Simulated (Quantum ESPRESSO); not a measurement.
# Ta (Im-3m): phonons and their coupling to the electrons

How strong is the electron-phonon coupling in Ta (Im-3m)?

Program: Quantum ESPRESSO 7.5. Level of theory: DFT PBEsol, scalar-relativistic, plane waves, PseudoDojo norm-conserving pseudopotentials. Results are calculated unless marked as measured.

### 1. The starting structure

It takes space group Im-3m (No. 229, cubic). Conventional cell: a = 3.303 Å, b = 3.303 Å, c = 3.303 Å, α = 90.00°, β = 90.00°, γ = 90.00°. Nearest to Ta lie 8 Ta at 2.86 Å.

### 2. A probe with smearing

A cheap run with smearing and empty bands tells whether the crystal has a gap, which decides between fixed occupations and smearing later on.

Input file probe.in:

```
&control
   calculation = 'scf'
   prefix = 'x'
   outdir = './tmp'
   pseudo_dir = './pseudo'
   tprnfor = .true.
   tstress = .true.
   verbosity = 'high'
/
&system
   ibrav = 0
   nat = 1
   ntyp = 1
   ecutwfc = 58.0
   occupations = 'smearing'
   smearing = 'gaussian'
   degauss = 0.01
/
&electrons
   conv_thr = 1.0d-07
   mixing_beta = 0.7
   electron_maxstep = 100
/
ATOMIC_SPECIES
 Ta    180.9479  Ta.upf
CELL_PARAMETERS angstrom
    -1.651280000    1.651280000    1.651280000
     1.651280000   -1.651280000    1.651280000
     1.651280000    1.651280000   -1.651280000
ATOMIC_POSITIONS crystal
 Ta     0.000000000   0.000000000   0.000000000
K_POINTS automatic
 8 8 8 0 0 0
```

Command:

```sh
> OMP_NUM_THREADS=1 mpirun -n 4 pw.x -nk 4 -in probe.in > probe.out
```

The program printed:

```text
[banners, grids, parts of the stress and lines that vanish by symmetry left out]
Program PWSCF v.7.5
     Message from routine setup:
     using ibrav=0 with symmetry is DISCOURAGED, use correct ibrav instead
[...]
kinetic-energy cutoff     =      58.0000  Ry
     charge density cutoff     =     232.0000  Ry
     scf convergence threshold =      1.0E-07
[...]
Exchange-correlation= PBESOL
                           (   1   4  10   8   0   0   0)
[...]
48 Sym. Ops., with inversion, found
[...]
(     0          1          0      )
                  (     0          0          1      )
[...]
(  0.0000000  1.0000000 -0.0000000 )
                  ( -0.0000000 -0.0000000  1.0000000 )
[...]
(     1          0          0      )
                  (    -1         -1         -1      )
[...]
(  1.0000000  0.0000000  0.0000000 )
                  ( -0.0000000 -1.0000000 -0.0000000 )
[...]
(    -1          0          0      )
                  (     0          0         -1      )
[...]
( -1.0000000 -0.0000000  0.0000000 )
                  (  0.0000000  1.0000000 -0.0000000 )
[...]
number of k points=    29  Gaussian smearing, width (Ry)=  0.0100
[...]
End of self-consistent calculation
[...]
the Fermi energy is    18.2988 ev
!    total energy              =    -130.16509135 Ry
[...]
convergence has been achieved in   5 iterations
[...]
atom    1 type  1   force =     0.00000000    0.00000000    0.00000000
[...]
Total force =     0.000000     Total SCF correction =     0.000000
[...]
total   stress  (Ry/bohr**3)                   (kbar)     P=      -56.08
[...]
XML data file, charge density, pseudopotentials, collected wavefunctions

   JOB DONE.
```

The job ended after 1.5 s (4 MPI ranks of Arm Neoverse V2, shared host).

Read from the output:

| Quantity | Value |
| --- | --- |
| volume per atom | 18.01 Å³ |
| pressure | -5.608 GPa |
| gap on the k-mesh | 0 eV |

No gap opens on this mesh, so smearing is kept; the start stands at -5.6 GPa.

### 3. Relaxation

The relaxation runs at a cutoff a fifth above that of the response, since stress converges more slowly with the basis than frequencies do. Forces and stress are brought to rest with tight thresholds.

Input file relax.in:

```
&control
   calculation = 'vc-relax'
   prefix = 'x'
   outdir = './tmp'
   pseudo_dir = './pseudo'
   tprnfor = .true.
   tstress = .true.
   forc_conv_thr = 2.0d-05
   etot_conv_thr = 1.0d-07
   nstep = 40
/
&system
   ibrav = 0
   nat = 1
   ntyp = 1
   ecutwfc = 70
   occupations = 'smearing'
   smearing = 'mv'
   degauss = 0.02
/
&electrons
   conv_thr = 1.0d-11
   mixing_beta = 0.7
   electron_maxstep = 100
/
&ions
/
&cell
   press_conv_thr = 0.2
/
ATOMIC_SPECIES
 Ta    180.9479  Ta.upf
CELL_PARAMETERS angstrom
    -1.651280000    1.651280000    1.651280000
     1.651280000   -1.651280000    1.651280000
     1.651280000    1.651280000   -1.651280000
ATOMIC_POSITIONS crystal
 Ta     0.000000000   0.000000000   0.000000000
K_POINTS automatic
 16 16 16 0 0 0
```

Command:

```sh
> OMP_NUM_THREADS=1 mpirun -n 4 pw.x -nk 4 -in relax.in > relax.out
```

The program printed:

```text
[banners, grids, parts of the stress and lines that vanish by symmetry left out]
[banner, memory and clock lines left out]
Program PWSCF v.7.5

[...]
kinetic-energy cutoff     =      70.0000  Ry
     charge density cutoff     =     280.0000  Ry
     scf convergence threshold =      1.0E-11
[...]
energy convergence thresh.=      1.0E-07
     force convergence thresh. =      2.0E-05
     press convergence thresh. =      2.0E-01
     Exchange-correlation= PBESOL
                           (   1   4  10   8   0   0   0)
[...]
48 Sym. Ops., with inversion, found
[...]
number of k points=   145  Marzari-Vanderbilt smearing, width (Ry)=  0.0200
[...]
End of self-consistent calculation
[...]
the Fermi energy is    18.2753 ev
!    total energy              =    -130.16253699 Ry
[...]
convergence has been achieved in   7 iterations
[...]
atom    1 type  1   force =     0.00000000    0.00000000    0.00000000
     Total force =     0.000000     Total SCF correction =     0.000000
[...]
total   stress  (Ry/bohr**3)                   (kbar)     P=      -36.61
[...]
number of bfgs steps    =   0
[...]
CELL_PARAMETERS (angstrom)
[...]
ATOMIC_POSITIONS (crystal)
Ta               0.0000000000        0.0000000000        0.0000000000
[...]
New effective cutoffs (rho, wfc):  283.26   70.87
[...]
End of self-consistent calculation
[...]
the Fermi energy is    18.6704 ev
!    total energy              =    -130.16281866 Ry
[...]
convergence has been achieved in   6 iterations
[...]
atom    1 type  1   force =     0.00000000    0.00000000    0.00000000
     Total force =     0.000000     Total SCF correction =     0.000000
[...]
total   stress  (Ry/bohr**3)                   (kbar)     P=        0.36
[...]
number of bfgs steps    =   1
[...]
CELL_PARAMETERS (angstrom)
[...]
ATOMIC_POSITIONS (crystal)
Ta               0.0000000000        0.0000000000        0.0000000000
[...]
New effective cutoffs (rho, wfc):  283.23   70.86
[...]
End of self-consistent calculation
[...]
the Fermi energy is    18.6665 ev
!    total energy              =    -130.16281868 Ry
[...]
convergence has been achieved in   4 iterations
[...]
atom    1 type  1   force =     0.00000000    0.00000000    0.00000000
     Total force =     0.000000     Total SCF correction =     0.000000
[...]
total   stress  (Ry/bohr**3)                   (kbar)     P=       -0.01
[...]
bfgs converged in   3 scf cycles and   2 bfgs steps
[...]
End of BFGS Geometry Optimization
     Final enthalpy           =    -130.1628186831 Ry
     File ./tmp/x.bfgs deleted, as requested
[...]
CELL_PARAMETERS (angstrom)
[...]
ATOMIC_POSITIONS (crystal)
Ta               0.0000000000        0.0000000000        0.0000000000
[...]
Final scf calculation at the relaxed structure.
[...]
kinetic-energy cutoff     =      70.0000  Ry
     charge density cutoff     =     280.0000  Ry
     scf convergence threshold =      1.0E-13
[...]
press convergence thresh. =      2.0E-01
     Exchange-correlation= PBESOL
                           (   1   4  10   8   0   0   0)
[...]
48 Sym. Ops., with inversion, found
[...]
number of k points=   145  Marzari-Vanderbilt smearing, width (Ry)=  0.0200
[...]
c_bands:  1 eigenvalues not converged
     c_bands:  1 eigenvalues not converged
[...]
End of self-consistent calculation
[...]
the Fermi energy is    18.6665 ev
!    total energy              =    -130.16281647 Ry
[...]
convergence has been achieved in   8 iterations
[...]
atom    1 type  1   force =     0.00000000    0.00000000    0.00000000
     Total force =     0.000000     Total SCF correction =     0.000000
[...]
total   stress  (Ry/bohr**3)                   (kbar)     P=       -0.02
[...]
XML data file, charge density, pseudopotentials, collected wavefunctions
```

The job ended after 19 s (4 MPI ranks; 77 s of CPU time).

Relaxation path:

```tsv
step	energy less that of the first step (eV)	largest force (eV/Å)	pressure (GPa)	volume (Å³)
1	0.0000	0.0000	-3.66	18.01
2	-0.0038	0.0000	0.04	17.68
3	-0.0038	0.0000	0.00	17.68
4	-0.0038	0.0000	0.00	17.68
```

```tsv
conventional cell, symmetrised	before	after	change
a (Å)	3.303	3.282	-0.6 %
b (Å)	3.303	3.282	-0.6 %
c (Å)	3.303	3.282	-0.6 %
volume (Å³/atom)	18.01	17.68	-1.8 %
```

Final coordinates:

```
Ta
1.0
    -1.64111    1.64111    1.64111
     1.64111   -1.64111    1.64111
     1.64111    1.64111   -1.64111
Ta
1
Cartesian
  0.0000 0.0000 0.0000
```

The last row of the table of steps is pw.x's closing run on a basis chosen anew for the final cell, so its energy can jump.

This step gave:

```yaml
volume_per_atom: 17.68 Å³
pressure: -0.002 GPa
```

The volume changes by -1.8 % from the cell with which this run began.

### 4. Ground state

Perturbation theory inherits every error of the wavefunctions, so the threshold is set near the limit of the arithmetic. Smearing stays on, as the first look found no gap above 0.3 eV.

Input file scf.in:

```
&control
   calculation = 'scf'
   prefix = 'x'
   outdir = './tmp'
   pseudo_dir = './pseudo'
   tprnfor = .true.
   tstress = .true.
/
&system
   ibrav = 0
   nat = 1
   ntyp = 1
   ecutwfc = 58.0
   occupations = 'smearing'
   smearing = 'mv'
   degauss = 0.02
/
&electrons
   conv_thr = 1.0d-12
   mixing_beta = 0.7
   electron_maxstep = 100
/
ATOMIC_SPECIES
 Ta    180.9479  Ta.upf
CELL_PARAMETERS angstrom
    -1.641106325    1.641106325    1.641106325
     1.641106325   -1.641106325    1.641106325
     1.641106325    1.641106325   -1.641106325
ATOMIC_POSITIONS crystal
 Ta     0.000000000   0.000000000   0.000000000
K_POINTS automatic
 16 16 16 0 0 0
```

Command:

```sh
> OMP_NUM_THREADS=1 mpirun -n 4 pw.x -nk 4 -in scf.in > scf.out
```

The program printed:

```text
[banners, grids, parts of the stress and lines that vanish by symmetry left out]
[banner, memory and clock lines left out]
Program PWSCF v.7.5

[...]
kinetic-energy cutoff     =      58.0000  Ry
     charge density cutoff     =     232.0000  Ry
     scf convergence threshold =      1.0E-12
[...]
Exchange-correlation= PBESOL
                           (   1   4  10   8   0   0   0)
[...]
48 Sym. Ops., with inversion, found
[...]
number of k points=   145  Marzari-Vanderbilt smearing, width (Ry)=  0.0200
[...]
End of self-consistent calculation
[...]
the Fermi energy is    18.6666 ev
!    total energy              =    -130.16278493 Ry
[...]
convergence has been achieved in   8 iterations
[...]
atom    1 type  1   force =     0.00000000    0.00000000    0.00000000
     Total force =     0.000000     Total SCF correction =     0.000000
[...]
total   stress  (Ry/bohr**3)                   (kbar)     P=       -0.01
[...]
XML data file, charge density, pseudopotentials, collected wavefunctions
```

Elapsed: 5.7 s, on 4 MPI ranks.

Read from the output:

```yaml
pressure: -0.001 GPa
```

The cell stands at -0.001 GPa, close enough for phonons.

### 5. Levels on a dense mesh

The coupling is a sum over pairs of states at the Fermi level and needs a much denser mesh than the density does.

scf_fit.in, as its differences from scf.in of step 4:

```diff
@@ -16,5 +16,6 @@
    degauss = 0.02
+   la2F = .true.
 /
 &electrons
-   conv_thr = 1.0d-12
+   conv_thr = 1.0d-10
    mixing_beta = 0.7
@@ -31,2 +32,2 @@
 K_POINTS automatic
- 16 16 16 0 0 0
+ 32 32 32 0 0 0
```

Command:

```sh
> OMP_NUM_THREADS=1 mpirun -n 4 pw.x -nk 4 -in scf_fit.in > scf_fit.out
```

The program printed:

```text
[banners, grids, parts of the stress and lines that vanish by symmetry left out]
[banner, memory and clock lines left out]
Program PWSCF v.7.5

[...]
kinetic-energy cutoff     =      58.0000  Ry
     charge density cutoff     =     232.0000  Ry
     scf convergence threshold =      1.0E-10
[...]
Exchange-correlation= PBESOL
                           (   1   4  10   8   0   0   0)
[...]
48 Sym. Ops., with inversion, found
[...]
number of k points=   897  Marzari-Vanderbilt smearing, width (Ry)=  0.0200
[...]
End of self-consistent calculation
[...]
the Fermi energy is    18.6652 ev
!    total energy              =    -130.16294566 Ry
[...]
convergence has been achieved in   7 iterations
[...]
atom    1 type  1   force =     0.00000000    0.00000000    0.00000000
     Total force =     0.000000     Total SCF correction =     0.000000
[...]
total   stress  (Ry/bohr**3)                   (kbar)     P=       -1.03
[...]
XML data file, charge density, pseudopotentials, collected wavefunctions
```

Run time: 27 s. Hardware: 4 MPI ranks; 1.8 min of CPU time.

This step gave:

* pressure: -0.1030 GPa

### 6. Ground state

The run on the dense mesh left its levels for the electron-phonon sums; ph.x needs the ground state on the coarse mesh, so pw.x runs once more in the same folder.

scf.in is that of step 4.

Command:

```sh
> OMP_NUM_THREADS=1 mpirun -n 4 pw.x -nk 4 -in scf.in > scf.out
```

The program printed:

```text
[banners, grids, parts of the stress and lines that vanish by symmetry left out]
[banner, memory and clock lines left out]
Program PWSCF v.7.5

[...]
kinetic-energy cutoff     =      58.0000  Ry
     charge density cutoff     =     232.0000  Ry
     scf convergence threshold =      1.0E-12
[...]
Exchange-correlation= PBESOL
                           (   1   4  10   8   0   0   0)
[...]
48 Sym. Ops., with inversion, found
[...]
number of k points=   145  Marzari-Vanderbilt smearing, width (Ry)=  0.0200
[...]
End of self-consistent calculation
[...]
the Fermi energy is    18.6666 ev
!    total energy              =    -130.16278493 Ry
[...]
convergence has been achieved in   8 iterations
[...]
atom    1 type  1   force =     0.00000000    0.00000000    0.00000000
     Total force =     0.000000     Total SCF correction =     0.000000
[...]
total   stress  (Ry/bohr**3)                   (kbar)     P=       -0.01
[...]
XML data file, charge density, pseudopotentials, collected wavefunctions
```

It took 5.7 s on 4 MPI ranks; 22 s of CPU time.

Numbers from this step:

```
pressure : -0.001 GPa
```

[end of part 1 of 3]

[Host names and launcher messages were left out of these logs when they were recorded.]

[Logs are printed without paths, hosts, clocks, repeated set-up lines and the standing remarks that a program may print on its own settings, such as how far it seeks lower states.]

[Hosts, paths, dates, database ids (printed as entryN), source tags and the programs' standing remarks are cut or masked in the printed files.]
